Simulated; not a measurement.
# Stack of 2H-MoSe2 under Hf2CO2 MXene, upper layer turned by 180° in a perpendicular field, part 2 of 2

What dipole does a perpendicular field induce in the stack of 2H-MoSe2 under Hf2CO2 MXene, upper layer turned by 180°, and does the gap follow? A positive field points along +c.

Plane-wave DFT, PBE-D3(BJ), built-in PAW.

So far. Step 2 (Relaxing the slab): The lattice constant a goes from 3.304 to 3.266 Å.

## (3) Single point, field 0, start network

A sawtooth potential applies the field, turning back in the middle of the vacuum. With the dipole correction the typed value is the field outside the slab. The induced dipole is small, so the SCF threshold is tight.

The cell differs from the one that the last finished run ended in (c 53.984 → 28.870 Å).

The input, input.yaml:

```yaml
crystal:
  lattice:
    - [3.2660560132, 0.0, 0.0]
    - [-1.6330280066, 2.8284874776, 0.0]
    - [0.0, 0.0, 28.8702513713]
  atoms:
    - { symbol: Se, position: [0.3333333333, 0.6666666667, 0.3117395787] }
    - { symbol: Mo, position: [0.0, 0.0, 0.3699361454] }
    - { symbol: Se, position: [0.3333333333, 0.6666666667, 0.4280472245] }
    - { symbol: O, position: [0.0, 0.0, 0.5284482196] }
    - { symbol: Hf, position: [0.6666666667, 0.3333333333, 0.5606248127] }
    - { symbol: C, position: [0.3333333333, 0.6666666667, 0.6082313444] }
    - { symbol: Hf, position: [0.0, 0.0, 0.6558368651] }
    - { symbol: O, position: [0.6666666667, 0.3333333333, 0.6882604213] }
kpoints:
  mp_grid: { grid: [18, 18, 1] }
  band_path:
    path: [[0, 0, 0], [0.5, 0, 0], [0.33333333, 0.33333333, 0], [0, 0, 0]]
    npoints: 16
hamiltonian:
  xc: pbe
  dispersion: d3bj
scf:
  occupations: { method: fermi_dirac, width: 0.02585 }
  convergence: { dr2_threshold: 1.0e-10 }
efield:
  axis: 3
  dipole_correction: true
  ramp_position: 0.97
  ramp_width: 0.06
  amplitude: 0
output:
  dos: { projected: true, e_range: [-6, 5] }
  write_potential: true
  write_density: true
  volumetric_format: npy
  elf: true
```

On the command line:

```sh
> dft run input.yaml --threads 4 --pin off --max-ram 6144MiB --backend cpu --events-out ev --progress --plain --runs-dir out
```

Numbers of over 12 decimals in the logs are rounded to 6 here.

The program printed:

```text
[...]
Crystal: 8 atoms, lattice volume = 266.703 Å³
Basis set: ecut = 420 eV, 5293 PW (Γ)
Bands: 69, of which v1, the nominal top of the filled ones, is band 57 counted from 1 (56 counted from 0)
Symmetry: 6 space group operations
[...]
k-points: 37 of 324 (time reversal used)
[...]
SCF iter   1: F=—  HF=-48733.355070 eV  |F-HF|=—  |Δ(HF+E_count)|=         —  Δρ=3.89e-3  dr2=6.55e-2  ethr=1.77e-3  p=-0.026 e·Å  D=-1.76e-2 V/Å  ΔV_dip=0.51 eV  dr2_dipole=1.17e-2  V_vac-E_F(+/−)=5.12/4.61 eV  ⟨swp⟩=8.0  Hψ=10168  notcnv=0  defer=15
efield: sawtooth ramp at fractional position 0.9700 (set: `efield.ramp_position`, or a place that a band, a saddle search or an elastic batch's reference lends), width 0.0600; the density the first Hamiltonian is built on has a dipole p = -0.026 e·Å; the dipole correction subtracts the counter field D = -1.76e-2 V/Å, which shifts the + side's vacuum level by +0.51 eV against the − side's; the planar-averaged density in the ramp window peaks in size at 1.4e-5 e/Å³
[...]
SCF iter   2: F=—  HF=-48733.361145 eV  |F-HF|=—  |Δ(HF+E_count)|=   6.07e-3  Δρ=2.33e-3  dr2=3.29e-2  ethr=5.75e-5  p=0.003 e·Å  D=2.23e-3 V/Å  ΔV_dip=-0.06 eV  dr2_dipole=4.98e-3  V_vac-E_F(+/−)=4.88/4.95 eV  ⟨swp⟩=3.2  Hψ=5087  notcnv=0  defer=203
[...]
SCF iter  14: F=-48733.359790 eV  HF=-48733.359790 eV  |F-HF|=5.82e-11  |Δ(HF+E_count)|=  1.82e-10  Δρ=1.44e-7  dr2=7.38e-11  ethr=1.00e-12  p=0.002 e·Å  D=1.48e-3 V/Å  ΔV_dip=-0.04 eV  dr2_dipole=2.12e-13  V_vac-E_F(+/−)=4.81/4.85 eV  ⟨swp⟩=12.5  Hψ=11185  notcnv=0
SCF 1 converged in 14 iterations: F = -48733.359790 eV  dr2 = 7.38e-11
[...]
NSCF: frozen V_eff on 49 k-points
efield: sawtooth ramp at fractional position 0.9700 (kept from the solve that this one continues, or follows in the run), width 0.0600; the density the first Hamiltonian is built on has a dipole p = 0.002 e·Å; the dipole correction subtracts the counter field D = 1.48e-3 V/Å, which shifts the + side's vacuum level by -0.04 eV against the − side's; the planar-averaged density in the ramp window peaks in size at 1.1e-5 e/Å³
[...]
SCF converged after 14 iterations
Free energy (F): -48733.359790 eV
[...]
Internal energy: -48733.359790 eV  (E = F + TS)
E sigma→0 (E₀):  -48733.359790 eV
Fermi energy:    4.283805 eV
Dipole field:    D = 0.001483 V/Å  (p = 0.002186 e·Å, saw-weighted, corrected)
Work function:   Φ+ = 4.8117 eV   Φ− = 4.8545 eV
Levels:          The Fermi level and band energies are counted from a zero that moves with the ramp; work functions are not
[...]
--- Band table (eV; the first three rows and the last of 37) ---
  k-point 0: bands = [... 53 lower, 2.8039, 3.5608, 3.7224, 3.7224, 5.9761, 5.9761, 6.3437, 6.8375, ... 8 higher]
  k-point 1: bands = [... 53 lower, 2.8983, 3.4186, 3.5620, 3.5972, 5.9884, 6.1312, 6.3812, 6.6945, ... 8 higher]
  k-point 2: bands = [... 53 lower, 2.7781, 2.9958, 3.3156, 3.4932, 5.7978, 6.3761, 6.4167, 6.4875, ... 8 higher]
  k-point 36: bands = [... 53 lower, 1.2936, 1.3338, 1.6532, 3.8742, 5.4866, 6.2890, 6.3117, 7.0240, ... 8 higher]
```

The job ended after 87 s (4 threads of Arm Neoverse N1, shared host; peak memory 1.2 GiB; 5.2 min of CPU time).

Reading the cycles: dr2 is the Hartree energy of the density residual (eV), the measure of convergence; HF is the Harris–Foulkes estimate of the energy, which meets the free energy F at convergence.

This step gave:

| Item | Value |
| --- | --- |
| dipole along the normal | 0.002186 e·Å |
| gap along the path | 0.8365 eV |
| smallest direct gap along the path | 1.382 eV |
| step between the vacuum levels | -0.04278 eV |
| ionisation energy, upper face | 5.221 eV |
| electron affinity, upper face | 4.385 eV |
| ionisation energy, lower face | 5.264 eV |
| gap, the smaller of path and mesh | 0.8365 eV |

Running mean over a fixed 2.7 Å (it still follows the layers) of the planar mean; the ramp of the sawtooth is left out. Table of electron's electrostatic potential energy less the Fermi level by z:

```tsv
z (Å)	electron's electrostatic potential energy less the Fermi level (eV)
4	4.85
5	4.85
6	4.80
7	3.81
8	0.317
9	-4.26
10	-9.60
11	-9.79
12	-6.89
13	-1.19
14	-0.244
15	-4.77
16	-9.23
17	-9.43
18	-9.27
19	-9.55
20	-5.35
21	1.21
22	4.63
23	4.81
24	4.81
25	4.81
```

The density of states has structure finer than the step of the table below, so its rows give means over 0.2 eV, whole bins alone (the curve runs from -6 to 2.41 eV). Peaks (eV: height): -5.34: 12.2, -5.28: 11.5, -4.92: 21.3, -4.84: 11.9, -4.59: 14.4, -4.43: 12.4, 1.61: 12.2.

Table of density of states by energy, zero at the Fermi level of the run, which the smearing sets inside the gap; means over each step:

energy (eV), density of states (states/eV a cell) and a bar:
```
     -5.8        7.0 ##################
     -5.6        7.0 ###################
     -5.4        7.9 #####################
     -5.2        8.6 #######################
     -5.0       11.3 ##############################
     -4.8        7.3 ###################
     -4.6        7.3 ###################
     -4.4        8.8 #######################
     -4.2        5.8 ###############
     -4.0        2.8 ########
     -3.8        1.2 ###
     -3.6        4.1 ###########
     -3.4        4.9 #############
     -3.2        5.7 ###############
     -3.0        4.8 #############
     -2.8        3.7 ##########
     -2.6        4.0 ###########
     -2.4        6.5 #################
     -2.2        6.1 ################
     -2.0        7.4 ####################
     -1.8        6.2 #################
     -1.6        4.7 ############
     -1.4        3.0 ########
     -1.2        4.1 ###########
     -1.0        3.5 #########
     -0.8        3.1 ########
     -0.6        1.3 ####
     -0.4        0.2 #
     -0.2        0.0 
      0.0        0.0 
      0.2        0.0 
      0.4        0.2 
      0.6        1.0 ###
      0.8        1.1 ###
      1.0        1.4 ####
      1.2        2.7 #######
      1.4        6.6 ##################
      1.6        5.3 ##############
      1.8        5.1 ##############
      2.0        6.1 ################
      2.2        4.9 #############
```

Projected DOS per atom over height of the atomic layer and energy from the Fermi level. Layers: Se Mo Se O Hf C Hf O from below.

Ten even steps from '0' (0.00 states/eV) to '9' (2.94 states/eV), each cell a mean:
```
26201010
29201010
29102020
01001010
00001010
00000000
00000000
01000000
15100000
25200000
22210300
33311611
33311411
12101310
23211311
33300200
22200000
43440005
10071128
22193138
33341025
11252024
```
Columns: height of the atomic layer (Å) from 9 to 19.9 (not evenly spaced); rows upwards: energy from the Fermi level (eV) from -5.96 to 2.41.

Electronic bands along the path, in eV, zero at the Fermi level of the run, which the smearing sets inside the gap:

```tsv
point	band 54	band 55	band 56	band 57	band 58	band 59	band 60	band 61
Γ	-1.48	-0.72	-0.56	-0.56	1.69	1.69	2.06	2.55
halfway	-1.72	-1.71	-1.61	-1.27	0.93	1.41	1.91	2.20
M	-2.03	-1.72	-1.16	-0.98	0.43	1.61	1.98	2.98
halfway	-2.64	-2.41	-2.28	-0.65	1.33	1.54	2.27	2.58
K	-2.99	-2.95	-2.63	-0.41	1.20	2.01	2.03	2.74
halfway	-2.12	-1.80	-1.45	-1.14	1.17	1.42	1.86	1.95
Γ	-1.48	-0.72	-0.56	-0.56	1.69	1.69	2.06	2.55
```

Electrostatic potential energy in the ca plane at fractional y = 1.000, with atoms of Mo and O and Hf within 0.2 Å of it. With pseudopotentials it is smooth inside the atoms' cores, unlike the true potential.

Ten even steps from '0' (-47 eV) to '9' (9 eV), each cell a mean:
```
99999999999999999999984000168999999831389999
99999999999999999999987422588999999986788899
99999999999999999998888877888889999998777889
99999999999999999987788999987778999998766788
99999999999999999987788888887789999998766788
99999999999999999998888655788899999998877889
99999999999999999999986100378999999953588999
99999999999999999999984000068999999720179999
```
Columns run along c (16.0 Å, from fractional 0.06 to 0.62 of the cell; values clipped at the 3rd and 97th percentile), rows up along a (3.3 Å). Atoms in or near the plane, at fractional coordinates: Mo at (0.37, 0.00), O at (0.53, 0.00).

ELF in the ca plane at fractional y = 1.000, with atoms of Mo and O and Hf within 0.2 Å of it. It is the smooth field of the valence electrons, not physical close to the nuclei.

Ten even steps from '0' (0.00) to '9' (0.84), each cell a mean:
```
00122258777322100069879721212799951000000000
12355435764355420037986311442367521100000000
46777742223678763003431112576311235421000000
68888864335788885100001322688521477631000000
57888763224788885101111222687411366531000000
24667633443467642015763112564234223310000000
01234337885333210049998511322599830000000000
00012258568322100169758731112899961000000000
```
Columns run along c (16.0 Å, from fractional 0.27 to 0.82 of the cell), rows up along a (3.3 Å). Atoms in or near the plane, at fractional coordinates: Mo at (0.37, 0.00), O at (0.53, 0.00), Hf at (0.66, 0.00).

Valence density in the ca plane at fractional y = 1.000, with atoms of Mo and O and Hf within 0.2 Å of it. It is the smooth field of the valence electrons, not physical close to the nuclei.

Ten steps, logarithmic in the rise over the least value, from '0' (0 e/Å³) to '9' (30 e/Å³), each cell a mean:
```
00000000011356652100000035653100014898510000
00000000111234431111000012332111112465310000
00000001111111111111100001111111111121110000
00000001222111111221100000012222211111111000
00000001121111111221100000012221111111111000
00000001111123321111000001221111111233210000
00000000011245542110000024542100113677410000
00000000001366652100000136653100015899620000
```
Columns run along c (16.0 Å, from fractional 0.20 to 0.76 of the cell), rows up along a (3.3 Å). Atoms in or near the plane, at fractional coordinates: Mo at (0.37, 0.00), O at (0.53, 0.00), Hf at (0.66, 0.00).

The gap is 0.84 eV, with the valence edge 5.22 eV and the conduction edge 4.38 eV under the upper vacuum level. Spin-orbit coupling, left out in this run, matters for the bands of elements this heavy.

## (4) Atoms held, field 0.1 V/Å

input.yaml, as its differences from that of step 3:

```diff
@@ -28,7 +28,6 @@
   dipole_correction: true
-  ramp_position: 0.97
-  ramp_width: 0.06
-  amplitude: 0
+  ramp_position: 0.9485
+  ramp_width: 0.0896
+  amplitude: 0.1
 output:
-  dos: { projected: true, e_range: [-6, 5] }
   write_potential: true
@@ -36,2 +35 @@
   volumetric_format: npy
-  elf: true
```

The program printed:

```text
[...]
Crystal: 8 atoms, lattice volume = 266.703 Å³
Basis set: ecut = 420 eV, 5293 PW (Γ)
Bands: 69, of which v1, the nominal top of the filled ones, is band 57 counted from 1 (56 counted from 0)
Symmetry: 6 space group operations
[...]
k-points: 37 of 324 (time reversal used)
[...]
k-point 0: bands = [... 53 lower, 2.7281, 3.4943, 3.7799, 3.7799, 6.0333, 6.0333, 6.4014, 6.7618, ... 8 higher]
  k-point 1: bands = [... 53 lower, 2.8304, 3.4394, 3.5320, 3.6547, 6.0456, 6.1884, 6.4384, 6.6183, ... 8 higher]
  k-point 2: bands = [... 53 lower, 2.8164, 2.9473, 3.3731, 3.4285, 5.8548, 6.2969, 6.3489, 6.5444, ... 8 higher]
  k-point 36: bands = [... 53 lower, 1.3590, 1.3750, 1.5782, 3.7986, 5.4108, 6.2218, 6.3682, 6.9490, ... 8 higher]
[key lines of the parts left out:]
SCF converged after 24 iterations
Free energy (F): -48733.362849 eV
Fermi energy:    4.278804 eV
Dipole field:    D = 0.040017 V/Å  (p = 0.058981 e·Å, saw-weighted, corrected)
```

Run time: 1.9 min. Hardware: 4 threads; peak memory 1.2 GiB; 6.8 min of CPU time.

The dipole is 0.0590 e·Å, 0.0568 e·Å from its value without field, and the gap 0.969 eV.

## (5) Single point, field -0.1 V/Å

input.yaml, as its differences from that of step 4:

```diff
@@ -30,3 +30,3 @@
   ramp_width: 0.0896
-  amplitude: 0.1
+  amplitude: -0.1
 output:
```

The program printed:

```text
[...]
Crystal: 8 atoms, lattice volume = 266.703 Å³
Basis set: ecut = 420 eV, 5293 PW (Γ)
Bands: 69, of which v1, the nominal top of the filled ones, is band 57 counted from 1 (56 counted from 0)
Symmetry: 6 space group operations
[...]
k-points: 37 of 324 (time reversal used)
[...]
k-point 0: bands = [... 53 lower, 2.8781, 3.6276, 3.6640, 3.6640, 5.9179, 5.9179, 6.2851, 6.9113, ... 8 higher]
  k-point 1: bands = [... 53 lower, 2.9676, 3.3687, 3.5388, 3.6209, 5.9303, 6.0730, 6.3226, 6.7687, ... 8 higher]
  k-point 2: bands = [... 53 lower, 2.7287, 3.0574, 3.2573, 3.5593, 5.7396, 6.4293, 6.4412, 6.4851, ... 8 higher]
  k-point 36: bands = [... 53 lower, 1.2276, 1.2974, 1.7272, 3.9482, 5.5608, 6.2539, 6.3528, 7.0975, ... 8 higher]
[key lines of the parts left out:]
SCF converged after 22 iterations
Free energy (F): -48733.362412 eV
Fermi energy:    4.291656 eV
Dipole field:    D = -0.037049 V/Å  (p = -0.054606 e·Å, saw-weighted, corrected)
```

Elapsed: 1.9 min, on 4 threads; peak memory 1.2 GiB; 6.8 min of CPU time.

The dipole is -0.0546 e·Å, -0.0568 e·Å from its value without field, and the gap 0.704 eV.

## (6) Response, atoms held

This step: plane-wave DFT, PBE-D3(BJ), built-in PAW; response to a field along the normal, atoms held.

The dipoles give the slope, and the difference of two potentials shows where the field is screened.

Numbers from this step:

| Property | Result |
| --- | --- |
| equivalent conductor thickness p/(ε₀AE) | 11.12 Å |
| distance between the outer atoms | 10.87 Å |

Table of dipole of the cell by applied field:

```tsv
applied field (V/Å)	dipole of the cell (e·Å)
-0.1000	-0.0546
0.0000	0.00219
0.1000	0.0590
```

Local field over the applied field, running mean. From the potentials at -0.1 and 0.1 V/Å; running mean over 2.8 Å. Local field over applied field against z:

```tsv
z (Å)	local field over applied field
4.5	0.998
5.0	0.994
5.5	0.982
6.0	0.952
6.5	0.885
7.0	0.764
7.5	0.613
8.0	0.450
8.5	0.290
9.0	0.161
9.5	0.0815
10.0	0.0474
10.5	0.0319
11.0	0.0345
11.5	0.0534
12.0	0.0944
12.5	0.175
13.0	0.272
13.5	0.345
14.0	0.379
14.5	0.372
15.0	0.324
15.5	0.240
16.0	0.153
16.5	0.0965
17.0	0.0708
17.5	0.0695
18.0	0.0704
18.5	0.0899
19.0	0.144
19.5	0.243
20.0	0.377
20.5	0.527
21.0	0.681
21.5	0.816
22.0	0.918
22.5	0.971
23.0	0.991
23.5	0.997
24.0	0.999
24.5	1.000
```

Electrons, planar mean, per unit field. Induced electron density against z:

```tsv
z (Å)	induced electron density (e/Å³ per V/Å)
4.5	7.6e-6
5.0	2.3e-5
5.5	6.8e-5
6.0	1.9e-4
6.5	5.1e-4
7.0	0.00127
7.5	0.00267
8.0	0.00350
8.5	0.00154
9.0	8.3e-4
9.5	4.5e-4
10.0	-5.9e-4
10.5	-1.0e-4
11.0	2.6e-4
11.5	3.8e-4
12.0	-5.7e-4
12.5	-9.1e-4
13.0	-0.00211
13.5	-0.00255
14.0	-2.8e-4
14.5	0.00220
15.0	0.00145
15.5	0.00160
16.0	-1.0e-5
16.5	1.9e-4
17.0	6.0e-4
17.5	-1.7e-5
18.0	-4.3e-4
18.5	-4.1e-4
19.0	7.6e-5
19.5	-0.00122
20.0	-0.00146
20.5	-0.00353
21.0	-0.00231
21.5	-9.2e-4
22.0	-3.2e-4
22.5	-9.8e-5
23.0	-2.9e-5
23.5	-8.1e-6
24.0	-2.2e-6
24.5	-6.4e-7
```

The smaller of the gaps on the path and on the k-mesh, counted as 0 under 0.03 eV. The gap by applied field:

```tsv
applied field (V/Å)	gap (eV)
-0.1000	0.704
0.0000	0.837
0.1000	0.969
```

By hand: between -0.1 and 0.1 V/Å the dipole changes by 0.1136 e·Å, a slope of 0.5679 e·Å²/V. A perfect conductor of thickness t has p = ε₀AEt, so t = 180.95 × 0.5679 / 9.238 = 11.12 Å (e/ε₀ = 180.95 V·Å, A in Å²).

The induced dipole is that of a conductor 11.12 Å thick.

## (7) What came out

| Item | Value |
| --- | --- |
| gap without field | 0.837 eV |
| ionisation energy, upper face | 5.22 eV |
| electron affinity, upper face | 4.38 eV |
| step between the vacuum levels | -0.0428 eV |
| equivalent conductor thickness, atoms held | 11.1 Å |

In words: The induced dipole equals that of a perfect conductor 11.12 Å thick, while the outer atoms lie 10.87 Å apart; an out-of-plane ε follows only once a thickness t is chosen, by 1 − 1/ε = 11.12 Å / t. The two faces differ: the vacuum level above lies 0.04 eV lower than the one below. The gap goes from 0.84 eV to 0.70 eV at -0.1 V/Å. With the field reversed the gap is 0.97 eV at 0.1 V/Å. Semilocal functionals give gaps that are too small, and excitons are not included. Spin-orbit coupling is left out, which matters for the bands of elements this heavy. The MXene's terminations sit over the metal atoms of its far layer; the site over carbon or nitrogen, which some compounds prefer, was not run.

[Logs are printed without paths, hosts, clocks, repeated set-up lines and the standing remarks that a program may print on its own settings, such as how far it seeks lower states.]

[Hosts, paths, dates, database ids (printed as entryN), source tags and the programs' standing remarks are cut or masked in the printed files.]

[Maps of the electrostatic potential energy from the program leave out the sawtooth potential of an applied field or a dipole correction, so their vacuum need not be flat; planar profiles and work functions include it.]
